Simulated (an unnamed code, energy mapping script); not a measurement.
## Gd2CCl2 monolayer: J from the energies of magnetic orders

How strongly do the moments of Gd2CCl2 monolayer couple under PBE+U (1.2 eV)? The plan is to run several orders and fit a Heisenberg model.

Program: the unnamed code. Level of theory: PBE with U = 1.2 eV on Gd f, ortho-atomic projectors; plane waves, U on orthogonalised atomic orbitals unless named otherwise, collinear spin, no spin–orbit coupling. Results are calculated unless marked as measured.

### 1. Starting point

The cell holds 5 atoms: 2 Gd, 1 C and 2 Cl. Its edges and angles: a = 3.763 Å, b = 3.763 Å, c = 21.324 Å, α = 90.0°, β = 90.0°, γ = 120.0°. It derives from Gd2CCl2. one layer cut from the bulk crystal, unrelaxed, 15 A of vacuum. Vacuum lies along c.

A Hubbard U penalises fractional filling of the shell. It raises the cost of virtual hops to the neighbours, so couplings that rest on such hops usually weaken.

### 2. Which atoms carry moments

One run in the crystal's own cell, under PBE with U = 4.8 eV on Gd f, ortho-atomic projectors, shows which elements keep a moment. Transition or f elements with 0.3 μB or more enter the spin model; moments induced on other atoms do not.

File input.yaml:

```yaml
crystal:
  lattice:
    - [3.763299768, 0.0, 0.0]
    - [-1.881649884, 3.259113201, 0.0]
    - [0.0, 0.0, 21.324488]
  atoms:
    - { symbol: Gd, position: [0.666666667, 0.333333333, 0.435569], spin: 7.0 }
    - { symbol: Gd, position: [0.333333333, 0.666666667, 0.564431], spin: 7.0 }
    - { symbol: C, position: [0.0, 0.0, 0.5] }
    - { symbol: Cl, position: [0.333333333, 0.666666667, 0.351708] }
    - { symbol: Cl, position: [0.666666667, 0.333333333, 0.648292] }
magnetization:
  spin_polarized: true
kpoints:
  mp_grid: { grid: [8, 8, 1] }
hamiltonian:
  xc: pbe
  hubbard:
    sites: [{ species: Gd, l: f, u_eff: 4.8 }]
    projectors: ortho-atomic
scf:
  occupations: { method: fermi_dirac, width: 0.05 }
output:
  eigenvalues: true
```

Started as:

```bash
dft run input.yaml --threads 4 --pin off --max-ram 8192MiB --backend cpu --events-out ev --progress --plain --runs-dir out
```

Numbers of over 12 decimals in the logs are rounded to 6 here.

Log:

```text
Engine: dft, aarch64-unknown-linux-gnu
Pseudopotentials: kind: paw
Pseudopotential: Gd, paw, valence charge 18, recommended cutoff 420 eV (normal), Gd.paw
Pseudopotential: C, paw, valence charge 4, recommended cutoff 420 eV (normal), C.paw
Pseudopotential: Cl, paw, valence charge 7, recommended cutoff 420 eV (normal), Cl.paw
Functional definition: PBE
  parameter kappa = 0.804
  parameter beta = 0.066725
  exchange = pbe_x(kappa = kappa, mu = beta*pi^2/3)
  correlation = pbe_c(beta = beta)
Crystal: 5 atoms, lattice volume = 261.545 Å³
Basis set: ecut = 420 eV, 5159 PW (Γ)
Bands: 41, of which v1, the nominal top of the filled ones, is band 27 counted from 1 (26 counted from 0)
Symmetry: 12 space group operations
Space group: P-3m1 (ITA 164), of the structure as read, at distance tolerance 6.4e-5 Å
Magnetic group: BNS 164.85 (UNI 1315), of the structure as read, at distance tolerance 6.4e-5 Å
k-points: 10 of 64
Non-local potential: Gd, projectors of the file, l = 0: 3, l = 1: 2, l = 2: 2, l = 3: 3
Non-local potential: C, projectors of the file, l = 0: 2, l = 1: 2, l = 2: 1
Non-local potential: Cl, projectors of the file, l = 0: 2, l = 1: 2, l = 2: 2
PAW form: soft (Blöchl's): semilocal exchange-correlation on the pseudo side does not see the compensation charge
PAW one-centre angular grid: Gd, 590 points (default); XC on 64 Gauss nodes
PAW one-centre angular grid: C, 110 points (default); XC on 64 Gauss nodes
PAW one-centre angular grid: Cl, 110 points (default); XC on 64 Gauss nodes
Initial density: superposition of atomic densities (neutral atoms: chi_scale 0, normalization atom)
Starting moments: Σ|m| = 14 μB on 2 of 5 sites
Initial wavefunctions: pseudopotential atomic-orbital guess
Functional: x = pbe(κ = 0.804, μ = 0.219515), c = pbe(β = 0.066725)
SCF iter   1: F=—  HF=-21083.750676 eV  |F-HF|=—  |Δ(HF+E_count)|=         —  Δρ=4.23e-2 (↑2.78e-2 ↓4.23e-2)  dr2=2.21e1  dr2_m=6.80e-1  M=14.000 μB ∫|m|=14.204 μB  β_m=0.30  ethr=3.10e-3  ⟨swp⟩=8.0  Hψ=3639  notcnv=0  defer=2
Mixer restart at iter 1: flushing history
preconditioner: auto → Resta (q_TF=auto, 2.097 Å⁻¹)  ε∞=2.7  [insulator: Δε(μ)=2.107 eV  Ē_g=12.636 eV  σ=0.050 eV  W_gap=1.00  n_scr=44 (ndim 8)  ℏωp=16.2 eV  f_vac=0.562  D(μ)=0.00/eV (n_scr^D=0)  ε∞_Penn≈2.7  vacuum switching on, ρ_ref=1.2e-2 e/Å³]
spin=Collinear: Resta preconditioning applied to the charge; magnetization (m = ρ↑ − ρ↓) channel mixes plain (no charge-response kernel on spin).
SCF iter   2: F=—  HF=-21080.740095 eV  |F-HF|=—  |Δ(HF+E_count)|=    3.01e0  Δρ=2.11e-2 (↑1.12e-2 ↓2.11e-2)  dr2=1.93e0  dr2_m=4.28e-1  M=14.000 μB ∫|m|=14.276 μB  β_m=0.37  ethr=3.10e-3  ⟨swp⟩=4.5  Hψ=2140  notcnv=0  defer=57
[...]
SCF iter   7: F=—  HF=-21081.374976 eV  |F-HF|=—  |Δ(HF+E_count)|=   2.29e-4  Δρ=7.18e-5 (↑6.07e-5 ↓7.18e-5)  dr2=4.30e-5  dr2_m=4.84e-6  M=14.000 μB ∫|m|=14.445 μB  β_m=0.66  ethr=3.06e-7  ⟨swp⟩=2.0  Hψ=1361  notcnv=0  defer=59
SCF iter   8: F=—  HF=-21081.374972 eV  |F-HF|=—  |Δ(HF+E_count)|=   3.56e-6  Δρ=3.66e-5 (↑3.66e-5 ↓1.59e-5)  dr2=3.29e-6  dr2_m=1.22e-6  M=14.000 μB ∫|m|=14.447 μB  β_m=0.79  ethr=7.97e-8  ⟨swp⟩=2.0  Hψ=1361  notcnv=0  defer=59
SCF iter   9: F=—  HF=-21081.374975 eV  |F-HF|=—  |Δ(HF+E_count)|=   3.21e-6  Δρ=2.41e-5 (↑6.09e-6 ↓2.41e-5)  dr2=4.23e-6  dr2_m=2.88e-7  M=14.000 μB ∫|m|=14.448 μB  β_m=0.70  ethr=6.10e-9  ⟨swp⟩=3.1  Hψ=1389  notcnv=0  defer=59
SCF iter  10: F=—  HF=-21081.374975 eV  |F-HF|=—  |Δ(HF+E_count)|=   9.11e-8  Δρ=7.02e-6 (↑7.02e-6 ↓5.19e-6)  dr2=5.78e-8  dr2_m=7.58e-8  M=14.000 μB ∫|m|=14.449 μB  β_m=0.75  ethr=6.10e-9  ⟨swp⟩=2.0  Hψ=1158  notcnv=0  defer=59
SCF iter  11: F=-21081.374975 eV  HF=-21081.374975 eV  |F-HF|=7.21e-9  |Δ(HF+E_count)|=   1.32e-7  Δρ=2.64e-6 (↑1.74e-6 ↓2.64e-6)  dr2=7.21e-9  dr2_m=9.66e-9  M=14.000 μB ∫|m|=14.449 μB  ethr=1.07e-10  ⟨swp⟩=11.6  Hψ=4149  notcnv=0
SCF 1 converged in 11 iterations: F = -21081.374975 eV  dr2 = 7.21e-9
[...]
SCF converged after 11 iterations
Magnetization: 14.0004 μB (34.0002 up, 19.9998 down)
Absolute magnetization: 14.4492 μB (∫|ρ↑−ρ↓|, with the PAW one-centre terms)
Spin contamination: 0.0337 ħ² per cell (⟨S²⟩ above its minimum at these occupations)
Per-site moments (μB) at R_I (Å): [(6.944851, 1.060419), (6.944851, 1.060419), (-0.166029, 1.060419), (-0.022037, 1.160790), (-0.022037, 1.160790)]
Free energy (F): -21081.374975 eV
Harris-Foulkes:  -21081.374975 eV  (|F-HF|=7.21e-9)
Internal energy: -21081.374567 eV  (E = F + TS)
E sigma→0 (E₀):  -21081.374771 eV
Entropy (-TS):   -0.000409 eV (-0.082 meV/atom)
Fermi energy:    0.689801 eV
--- Per-component energies (eV) ---
  E_band       = -602.284388
  E_kinetic    = 1219.119853
  E_local      = -39162.538682  (includes V_loc(G=0)·N_el)
  E_nonlocal   = 652.075648
  E_hartree    = 18868.937368
  E_xc         = -732.494262
  E_vxc        = -814.022806  (∫ρ·V_xc dr)
  E_hubbard    = 0.259105  (on-site DFT+U / exact-exchange correction)
  E_vhub       = -33.262296  (the Hubbard potential's part of the band-sum identity)
  E_paw        = -14311.382946  (= ΣΔE_a)
  E_vpaw       = -201.539819  (= ΣTr[D̂ρ^β])
  E_aug_tail   = 0.000189  (compensation charges beyond the density's cutoff)
  E_ewald      = 12384.649160
  E_smearing   = -0.000409  (= −TS)
  E_closure    = 0.000000  (closes the sum)
  Σ components = -21081.374975   (vs F -21081.374975, Δ=0.00e0)
--- Band table (eV; the first three rows and the last of 20) ---
  k-point 0 ↑: bands = [... 23 lower, -5.7838, -5.7791, -3.8253, -3.0290, -2.4829, -2.4829, -2.3220, -2.3220, ... 10 higher]
  k-point 1 ↑: bands = [... 23 lower, -5.7910, -5.7828, -3.6632, -3.2173, -2.6364, -2.5206, -2.4902, -2.3690, ... 10 higher]
  k-point 2 ↑: bands = [... 23 lower, -5.7953, -5.7496, -3.4173, -3.2912, -3.2237, -2.9904, -2.5473, -2.4895, ... 10 higher]
  k-point 9 ↓: bands = [... 23 lower, 4.0709, 4.1273, 4.1414, 4.1614, 4.1968, 4.2076, 4.2539, 4.2687, ... 10 higher]
Occupation matrices written to <dir>
```

Elapsed: 6.5 s, on 4 threads of Arm Neoverse V1, shared host; peak memory 0.77 GiB; 21 s of CPU time.

Spin moment in the sphere by atom:

| atom | spin moment in the sphere (μB) |
| --- | --- |
| Gd1 | 6.94 |
| Gd2 | 6.94 |
| C3 | -0.17 |
| Cl4 | -0.02 |
| Cl5 | -0.02 |

The run ends ferromagnetic; Gd carries the moments.

### 3. Seed run in the crystal's own cell

A corrected shell can settle in several orbital fillings. One parallel run, with an occupation width a fifth wider than the orders use, therefore is to supply the occupation matrices. All orders start from them.

input.yaml, the sections that differ from step 2:

```yaml
kpoints:
  mp_grid: { grid: [7, 7, 1] }
hamiltonian:
  xc: pbe
  hubbard:
    sites: [{ species: Gd, l: f, u_eff: 1.2 }]
    projectors: ortho-atomic
scf:
  occupations: { method: fermi_dirac, width: 0.06 }
# crystal, magnetization, output: as in step 2
```

Log:

```text
[...]
Crystal: 5 atoms, lattice volume = 261.545 Å³
Basis set: ecut = 420 eV, 5159 PW (Γ)
Bands: 41, of which v1, the nominal top of the filled ones, is band 27 counted from 1 (26 counted from 0)
Symmetry: 12 space group operations
[...]
k-points: 8 of 49
[...]
Starting moments: Σ|m| = 14 μB on 2 of 5 sites
[...]
SCF iter   1: F=—  HF=-21084.466880 eV  |F-HF|=—  |Δ(HF+E_count)|=         —  Δρ=3.91e-2 (↑2.78e-2 ↓3.91e-2)  dr2=2.11e1  dr2_m=5.40e-1  M=14.000 μB ∫|m|=14.071 μB  β_m=0.30  ethr=3.10e-3  ⟨swp⟩=7.2  Hψ=2830  notcnv=0  defer=2
[...]
SCF iter  11: F=-21081.645994 eV  HF=-21081.645994 eV  |F-HF|=2.52e-8  |Δ(HF+E_count)|=   1.71e-7  Δρ=3.37e-6 (↑2.87e-6 ↓3.37e-6)  dr2=5.51e-9  dr2_m=2.24e-8  M=14.000 μB ∫|m|=14.328 μB  ethr=9.90e-11  ⟨swp⟩=11.9  Hψ=3243  notcnv=0
SCF 1 converged in 11 iterations: F = -21081.645994 eV  dr2 = 5.51e-9
[...]
SCF converged after 11 iterations
Magnetization: 14.0004 μB (34.0002 up, 19.9998 down)
Absolute magnetization: 14.3281 μB (∫|ρ↑−ρ↓|, with the PAW one-centre terms)
[...]
Per-site moments (μB) at R_I (Å): [(6.904967, 1.060419), (6.904967, 1.060419), (-0.130761, 1.060419), (-0.011810, 1.160790), (-0.011810, 1.160790)]
Free energy (F): -21081.645994 eV
[...]
Internal energy: -21081.645138 eV  (E = F + TS)
E sigma→0 (E₀):  -21081.645566 eV
Entropy (-TS):   -0.000856 eV (-0.171 meV/atom)
Fermi energy:    0.750706 eV
[...]
--- Band table (eV; the first three rows and the last of 16) ---
  k-point 0 ↑: bands = [... 23 lower, -3.6801, -3.6798, -3.6748, -2.8052, -2.4583, -2.4583, -2.2601, -2.2601, ... 10 higher]
  k-point 1 ↑: bands = [... 23 lower, -3.6995, -3.6906, -3.4875, -3.0690, -2.6301, -2.4850, -2.4591, -2.3211, ... 10 higher]
  k-point 2 ↑: bands = [... 23 lower, -3.7131, -3.6987, -3.2716, -3.2540, -3.1960, -2.9654, -2.5319, -2.4663, ... 10 higher]
  k-point 7 ↓: bands = [... 23 lower, 2.6200, 2.6290, 2.6603, 2.6623, 2.6838, 2.6949, 2.7439, 2.7535, ... 10 higher]
Occupation matrices written to <dir>
```

It took 5.3 s on 4 threads; peak memory 0.74 GiB; 17 s of CPU time.

Read from the output:

```
final state                       : ferromagnetic
electrons in the corrected shells : 7.088, 7.088 e
largest moment                    : 6.905 μB
```

### 4. Order 1: parallel, cell A of 5 atoms

Each cell gets its own parallel run on the same mesh, so that most of the mesh error cancels in the differences.

input.yaml, the sections that differ from step 3:

```yaml
hamiltonian:
  xc: pbe
  hubbard:
    sites:
      - { species: Gd, l: f, u_eff: 1.2 }
      - { site: 0, l: f, u_eff: 1.2, starting_ns: [{ spin: up, occupation_matrix: gd1_major }, { spin: down, occupation_matrix: gd1_minor }] }
      - { site: 1, l: f, u_eff: 1.2, starting_ns: [{ spin: up, occupation_matrix: gd2_major }, { spin: down, occupation_matrix: gd2_minor }] }
    projectors: ortho-atomic
    occupation_matrices:
      gd1_major:
        matrix:
          - [0.999, 0.0, 0.0, 0.0, 0.0, 0.0, 0.0]
          - [0.0, 0.999, 0.0, 0.0, 0.0, 0.0, 0.0]
          - [0.0, 0.0, 0.999, 0.0, 0.0, 0.0, 0.0]
          - [0.0, 0.0, 0.0, 0.998, 0.0, 0.0, 0.0]
          - [0.0, 0.0, 0.0, 0.0, 0.998, 0.0, 0.0]
          - [0.0, 0.0, 0.0, 0.0, 0.0, 0.999, 0.0]
          - [0.0, 0.0, 0.0, 0.0, 0.0, 0.0, 0.999]
      gd1_minor:
        matrix:
          - [0.009, 0.0, 0.0, 0.0, 0.0, 0.0, -0.009]
          - [0.0, 0.013, 0.0, 0.0, 0.007, 0.0, 0.0]
          - [0.0, 0.0, 0.013, 0.007, 0.0, 0.0, 0.0]
          - [0.0, 0.0, 0.007, 0.02, 0.0, 0.0, 0.0]
          - [0.0, 0.007, 0.0, 0.0, 0.02, 0.0, 0.0]
          - [0.0, 0.0, 0.0, 0.0, 0.0, 0.012, 0.0]
          - [-0.009, 0.0, 0.0, 0.0, 0.0, 0.0, 0.011]
      gd2_major:
        matrix:
          - [0.999, 0.0, 0.0, 0.0, 0.0, 0.0, 0.0]
          - [0.0, 0.999, 0.0, 0.0, 0.0, 0.0, 0.0]
          - [0.0, 0.0, 0.999, 0.0, 0.0, 0.0, 0.0]
          - [0.0, 0.0, 0.0, 0.998, 0.0, 0.0, 0.0]
          - [0.0, 0.0, 0.0, 0.0, 0.998, 0.0, 0.0]
          - [0.0, 0.0, 0.0, 0.0, 0.0, 0.999, 0.0]
          - [0.0, 0.0, 0.0, 0.0, 0.0, 0.0, 0.999]
      gd2_minor:
        matrix:
          - [0.009, 0.0, 0.0, 0.0, 0.0, 0.0, -0.009]
          - [0.0, 0.013, 0.0, 0.0, 0.007, 0.0, 0.0]
          - [0.0, 0.0, 0.013, 0.007, 0.0, 0.0, 0.0]
          - [0.0, 0.0, 0.007, 0.02, 0.0, 0.0, 0.0]
          - [0.0, 0.007, 0.0, 0.0, 0.02, 0.0, 0.0]
          - [0.0, 0.0, 0.0, 0.0, 0.0, 0.012, 0.0]
          - [-0.009, 0.0, 0.0, 0.0, 0.0, 0.0, 0.011]
scf:
  occupations: { method: fermi_dirac, width: 0.05 }
output:
  eigenvalues: true
  write_density: true
  write_potential: true
  elf: true
  volumetric_format: npy
# crystal, magnetization, kpoints: as in step 3
```

Log:

```text
[...]
Crystal: 5 atoms, lattice volume = 261.545 Å³
Basis set: ecut = 420 eV, 5159 PW (Γ)
Bands: 41, of which v1, the nominal top of the filled ones, is band 27 counted from 1 (26 counted from 0)
Symmetry: 12 space group operations
[...]
k-points: 8 of 49
[...]
Starting moments: Σ|m| = 14 μB on 2 of 5 sites
[...]
SCF iter   1: F=—  HF=-21086.545945 eV  |F-HF|=—  |Δ(HF+E_count)|=         —  Δρ=4.36e-2 (↑2.77e-2 ↓4.36e-2)  dr2=2.28e1  dr2_m=6.81e-1  M=14.000 μB ∫|m|=14.184 μB  β_m=1.00  ethr=3.10e-3  ⟨swp⟩=7.6  Hψ=2864  notcnv=0
[...]
SCF iter   4: F=—  HF=-21081.620426 eV  |F-HF|=—  |Δ(HF+E_count)|=   5.28e-2  Δρ=2.07e-3 (↑2.07e-3 ↓2.00e-3)  dr2=5.91e-2  dr2_m=2.88e-4  M=14.000 μB ∫|m|=14.317 μB  β_m=0.30  ethr=6.61e-4  ⟨swp⟩=3.2  Hψ=1349  notcnv=0  defer=52
[...]
spin-set hold released at iteration 4 (site moments contracting): the magnetisation degrees of freedom join the quasi-Newton model from the next iteration; the mixer history was flushed
SCF iter   5: F=—  HF=-21081.627038 eV  |F-HF|=—  |Δ(HF+E_count)|=   6.61e-3  Δρ=1.25e-3 (↑1.25e-3 ↓1.16e-3)  dr2=1.06e-2  dr2_m=1.81e-4  M=14.000 μB ∫|m|=14.314 μB  β_m=0.60  ethr=1.09e-4  ⟨swp⟩=2.2  Hψ=1058  notcnv=0  defer=52
[...]
SCF iter  11: F=-21081.645900 eV  HF=-21081.645900 eV  |F-HF|=7.24e-9  |Δ(HF+E_count)|=   4.30e-7  Δρ=4.37e-6 (↑4.37e-6 ↓4.00e-6)  dr2=5.42e-8  dr2_m=2.62e-8  M=14.000 μB ∫|m|=14.327 μB  ethr=1.85e-10  ⟨swp⟩=14.1  Hψ=3359  notcnv=0
SCF 1 converged in 11 iterations: F = -21081.645900 eV  dr2 = 5.42e-8
[...]
WARN: The output density's exchange-correlation potential varies sharply where the density is thin. Do not read a vacuum level from v_tot or v_xc, or from such a field of the output density. On a cell that repeats whose density bears no net charge and no dipole along the vacuum's axis use v_es (v_loc + v_h of the components); under efield.dipole_correction with no amplitude use v_es + v_field, which holds any externa [...]
SCF converged after 11 iterations
Magnetization: 14.0001 μB (34.0000 up, 20.0000 down)
Absolute magnetization: 14.3270 μB (∫|ρ↑−ρ↓|, with the PAW one-centre terms)
[...]
Per-site moments (μB) at R_I (Å): [(6.904872, 1.060419), (6.904872, 1.060419), (-0.130427, 1.060419), (-0.011802, 1.160790), (-0.011802, 1.160790)]
Free energy (F): -21081.645900 eV
[...]
Internal energy: -21081.645629 eV  (E = F + TS)
E sigma→0 (E₀):  -21081.645765 eV
Entropy (-TS):   -0.000271 eV (-0.054 meV/atom)
Fermi energy:    0.742573 eV
[...]
--- Specified on-site occupations, and those of the state reported ---
  electrons in the specified blocks: 14.1780 specified, 14.1765 found
  site 1 (l=f) ↓: largest change of an orbital's occupation 0.0007; electrons 0.0980 specified, 0.0981 found; spectral distance 0.0008
[...]
site 0 (l=f) ↑: largest change of an orbital's occupation 0.0006; electrons 6.9910 specified, 6.9902 found; spectral distance 0.0009
[...]
--- Band table (eV; the first three rows and the last of 16) ---
  k-point 0 ↑: bands = [... 23 lower, -3.6798, -3.6794, -3.6745, -2.8051, -2.4582, -2.4582, -2.2601, -2.2601, ... 10 higher]
  k-point 1 ↑: bands = [... 23 lower, -3.6991, -3.6902, -3.4872, -3.0688, -2.6300, -2.4849, -2.4590, -2.3210, ... 10 higher]
  k-point 2 ↑: bands = [... 23 lower, -3.7127, -3.6983, -3.2715, -3.2539, -3.1958, -2.9653, -2.5319, -2.4662, ... 10 higher]
  k-point 7 ↓: bands = [... 23 lower, 2.6203, 2.6293, 2.6606, 2.6626, 2.6841, 2.6952, 2.7442, 2.7538, ... 10 higher]
Occupation matrices written to <dir>
```

Wall time 5.3 s (4 threads); peak memory 0.77 GiB.

Spin moment in the sphere by atom:

| atom | spin moment in the sphere (μB) |
| --- | --- |
| Gd1 | 6.90 |
| Gd2 | 6.90 |
| C3 | -0.13 |
| Cl4 | -0.01 |
| Cl5 | -0.01 |

The run ends ferromagnetic.

Spin density in the ca plane at fractional y = 0.333, with atoms of Gd and Cl within 0.2 Å of it.

Ten even steps from '0' (0 e/Å³) to '9' (11 e/Å³), each cell a mean:
```
00000000000000000000000000000000000000000000
00000000000000000000210000000000000000000000
00000000000000000003961000000000000000000000
00000000000000000004961000000000000000000000
00000000000000000001320000000000000000000000
00000000000000000000000000000000000000000000
00000000000000000000000000000000000000000000
00000000000000000000000000000000000000000000
00000000000000000000000000000000000000000000
00000000000000000000000000000000000000000000
```
Columns run along c (16.0 Å, from fractional 0.09 to 0.84 of the cell), rows up along a (3.8 Å). Atoms in or near the plane, at fractional coordinates: Gd at (0.44, 0.67), Cl at (0.65, 0.67).

ELF in the ca plane at fractional y = 0.333, with atoms of Gd and Cl within 0.2 Å of it. It is the smooth field of the valence electrons, not physical close to the nuclei.

Ten even steps from '0' (0.00) to '9' (0.89), each cell a mean:
```
00000000000000000234421355313421002699986310
00000000000000000001004899831221026999998520
00000000000000000000016966961111148975899631
00000000000000000000016965961111148974899631
00000000000000000001014899841121026998998520
00000000000000000134311466422321013799986310
00000000000000002467752111246521111256642100
00000000000000013578874102477522321011100000
00000000000000013678874102577522321000000000
00000000000000002467752011246521110246542000
```
Columns run along c (16.0 Å, from fractional 0.02 to 0.77 of the cell), rows up along a (3.8 Å). Atoms in or near the plane, at fractional coordinates: Gd at (0.44, 0.67), Cl at (0.65, 0.67).

[end of part 1 of 3]

[Logs and program files are shortened in this print: banners, set-up blocks, solver, clock and traceback lines can be left out without a mark of their own.]

[Logs are printed without paths, hosts, clocks, repeated set-up lines and the standing remarks that a program may print on its own settings, such as how far it seeks lower states.]

[Hosts, paths, dates, database ids (printed as entryN), source tags and the programs' standing remarks are cut or masked in the printed files.]

[Where a cell is said to come from a database of computed structures, the database is the Materials Project.]
